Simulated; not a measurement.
# The perfect GaP wire along [111], 38 atoms a period, H-terminated

Wanted: the relaxed geometry and the bands of the GaP wire along [111], 38 atoms a period, H-terminated.

Main program and level: unnamed code; DFT PBE, plane waves, PAW; relaxation of a wire's period; PAW set soft_1, in the first sound run; inputs show where later runs differ.

Most raw output is cut from this account.

## 1. Set-up

The cell holds 68 atoms: 19 Ga, 19 P and 30 H. Its edges and angles: a = 17.172 Å, b = 18.636 Å, c = 9.544 Å, α = 90.0°, β = 90.0°, γ = 90.0°. Vacuum lies along a and b. The structure's axis is c.

## 2. Relaxing the period

Band widths follow the bond lengths, so the wire is relaxed first. The atoms and the third cell vector are free; the box across stays fixed as vacuum. A Fermi-Dirac smearing is set since the result may be a metal. The pressure printed is a third of the stress's trace over the whole box, vacuum included; only the stress along the axis is relaxed.

Contents of input.yaml:

```yaml
crystal:
  lattice:
    - [17.172, 0.0, 0.0]
    - [0.0, 18.636, 0.0]
    - [0.0, 0.0, 9.5435999497]
  atoms:
    - { symbol: Ga, position: [0.273122793, 0.503784849, 0.0] }
    - { symbol: Ga, position: [0.386567888, 0.68484152, 0.0] }
    - { symbol: Ga, position: [0.500012984, 0.503784849, 0.0] }
    - { symbol: Ga, position: [0.61345808, 0.68484152, 0.0] }
    - { symbol: P, position: [0.273122793, 0.503784849, 0.25] }
    - { symbol: P, position: [0.386567888, 0.322728178, 0.25] }
    - { symbol: P, position: [0.386567888, 0.68484152, 0.25] }
    - { symbol: P, position: [0.500012984, 0.503784849, 0.25] }
[... 56 atom lines left out ...]
    - { symbol: H, position: [0.794897009, 0.346908022, 0.966612879] }
    - { symbol: Ga, position: [0.386567888, 0.322728178, 0.0] }
    - { symbol: Ga, position: [0.61345808, 0.322728178, 0.0] }
    - { symbol: Ga, position: [0.726903175, 0.503784849, 0.0] }
kpoints:
  mp_grid: { grid: [1, 1, 9] }
scf:
  occupations: { method: fermi_dirac, width: 0.05 }
hamiltonian:
  xc: pbe
  pseudopotentials: { kind: paw, paw: { folder: soft_1 } }
relax:
  cell: { fix: [a, b, alpha, beta, gamma] }
  max_steps: 45
  f_tol: 0.03
```

Run with:

```console
dft run input.yaml --threads 8 --pin off --max-ram 16384MiB --backend cpu --events-out ev --progress --plain --runs-dir out
```

Elapsed: 13 min, on 8 threads of Arm Neoverse N1, shared host; peak memory 12 GiB; 1.6 h of CPU time.

Relaxation path:

```tsv
step	energy less that of the first step (eV)	largest force component (eV/Å)	pressure (GPa)	volume (Å³)
1	0.0000	0.8188	-0.19	3054.12
2	-1.0468	0.3786	-0.13	3054.06
3	-1.3141	0.1204	-0.02	3051.79
4	-1.3224	0.0404	0.01	3055.54
5	-1.3236	0.0150	0.00	3055.30
6*	-1.3238	0.0150	0.00	3055.30
```

Relaxation steps marked * repeat the geometry before them on a plane-wave basis chosen anew for their cell, so energy and pressure can jump there.

The run keeps the 2 symmetry operations that it works with, so distortions that break them were not tested.

```tsv
cell as run	before	after	change
c (Å)	9.544	9.547	+0.0 %
```

The atoms that moved most (Å, along periodic axes as changes of fractional coordinates times the final cell, across vacuum about the mean position):

```tsv
atom	dx	dy	dz	length
H63	0.118	0.068	-0.011	0.137
H65	-0.118	0.068	-0.011	0.137
H64	0.000	-0.136	-0.011	0.136
Ga48	0.000	0.123	-0.059	0.136
Ga50	0.106	-0.061	-0.059	0.136
Ga45	-0.106	-0.061	-0.059	0.136
P27	0.105	-0.061	-0.054	0.133
P32	-0.105	-0.061	-0.054	0.133
```

Numbers from this step:

* cell length along the wire: 9.547 Å

The cell's length comes to 9.547 Å with spin left out.

## 3. The wire at its relaxed period

This step: DFT PBE, plane waves, PAW; bands of a perfect wire; PAW set soft_1.

At the relaxed period the bands are computed along the axis; those that cross an energy going forward count the channels that a perfect wire would open there.

Contents of input.yaml:

```yaml
crystal:
  lattice:
    - [17.172, 0.0, 0.0]
    - [0.0, 18.636, 0.0]
    - [0.0, 0.0, 9.5472847068]
  atoms:
    - { symbol: Ga, position: [0.26928983, 0.50564184, 0.995284837] }
    - { symbol: Ga, position: [0.382908808, 0.686986853, 0.995287842] }
    - { symbol: Ga, position: [0.500012984, 0.503786438, 0.002433406] }
    - { symbol: Ga, position: [0.61711716, 0.686986853, 0.995287842] }
    - { symbol: P, position: [0.278956074, 0.506904947, 0.246980031] }
    - { symbol: P, position: [0.392406836, 0.325825228, 0.24698261] }
    - { symbol: P, position: [0.386553673, 0.678643709, 0.246979881] }
    - { symbol: P, position: [0.500012984, 0.503791835, 0.253297616] }
[... 56 atom lines left out ...]
    - { symbol: H, position: [0.788029908, 0.350553354, 0.965461871] }
    - { symbol: Ga, position: [0.386390922, 0.31873782, 0.99528939] }
    - { symbol: Ga, position: [0.613635046, 0.31873782, 0.99528939] }
    - { symbol: Ga, position: [0.730736138, 0.50564184, 0.995284837] }
kpoints:
  mp_grid: { grid: [1, 1, 9] }
  band_path: { path: ["Γ", Z], npoints: 90 }
scf:
  occupations: { method: fermi_dirac, width: 0.05 }
hamiltonian:
  xc: pbe
  pseudopotentials: { kind: paw, paw: { folder: soft_1 } }
output:
  dos: { e_range: [-5, 4] }
  write_potential: true
  write_density: true
  volumetric_format: npy
```

Run time: 52 min. Hardware: 8 threads; peak memory 14 GiB; 6.6 h of CPU time.

Numbers from this step:

```
band gap : 2.843 eV
```

Electronic bands along the path, in eV, zero at the Fermi level; v1 is the highest filled band, c1 the lowest empty one:

```tsv
point	v4	v3	v2	v1	c1	c2	c3	c4
Γ	-1.92	-1.79	-1.79	-1.40	1.44	1.62	1.62	1.89
halfway	-1.99	-1.81	-1.81	-1.75	1.57	1.60	1.61	1.76
Z	-1.96	-1.96	-1.88	-1.88	1.59	1.63	1.63	1.68
```

The gap is 2.84 eV, with spin left out.

On this path the gap is direct, 2.84 eV, with the valence top at Γ and the conduction bottom at Γ.

## 4. Levels at the same atoms, cutoff 500 eV, k-mesh 1×1×7

This step: DFT r2SCAN, plane waves, PAW; bands of a perfect wire at the PBE geometry; PAW set soft_1.

The atoms stay at the PBE geometry and the functional changes. r2SCAN also reads the kinetic-energy density; it often gives larger moments and wider gaps than PBE, at a higher cost. Against the first PBE run of this kind, the cutoff is 500 eV against 420 and the mesh along the wire has 7 points against 9.

Edit input.yaml of step 3 so:

```diff
@@ -75,3 +75,3 @@
 kpoints:
-  mp_grid: { grid: [1, 1, 9] }
+  mp_grid: { grid: [1, 1, 7] }
   band_path: { path: ["Γ", Z], npoints: 90 }
@@ -80,8 +80,3 @@
 hamiltonian:
-  xc: pbe
+  xc: r2scan
   pseudopotentials: { kind: paw, paw: { folder: soft_1 } }
-output:
-  dos: { e_range: [-5, 4] }
-  write_potential: true
-  write_density: true
-  volumetric_format: npy
```

It took 79 min on 8 threads; peak memory 13 GiB.

This step gave:

```yaml
band_gap: 3.152 eV
```

The electronic bands at the labelled points (eV, zero at the Fermi level; v1 is the highest filled band, c1 the lowest empty one):

```tsv
point	v4	v3	v2	v1	c1	c2	c3	c4
Γ	-2.10	-1.98	-1.98	-1.56	1.59	1.77	1.77	2.10
halfway	-2.18	-1.99	-1.99	-1.92	1.73	1.76	1.76	2.00
Z	-2.16	-2.15	-2.07	-2.07	1.82	1.84	1.84	1.86
```

The gap is 3.15 eV, against 2.84 eV under PBE at the relaxed period.

## 5. What came out

| Property | Result |
| --- | --- |
| cell length, PBE | 9.547 Å |
| gap, PBE | 2.84 eV |
| gap, r2SCAN | 3.15 eV |

**Reading.** Under PBE the cell's length is 9.55 Å, and a gap of 2.84 eV makes it a semiconductor. At the relaxed period the wire is gapped under every functional, from 2.84 eV (PBE) to 3.15 eV (r2SCAN). Weak screening in one dimension makes quasiparticle gaps larger than the semilocal gaps, as a rule. Plain hydrogen on a compound's surface is a simple closure: it may leave surface states, and facets that end in unlike atoms put a field across the wire, both of which shrink the gap.

[Logs are printed without paths, hosts, clocks, repeated set-up lines and the standing remarks that a program may print on its own settings, such as how far it seeks lower states.]

[Hosts, paths, dates, database ids (printed as entryN), source tags and the programs' standing remarks are cut or masked in the printed files.]
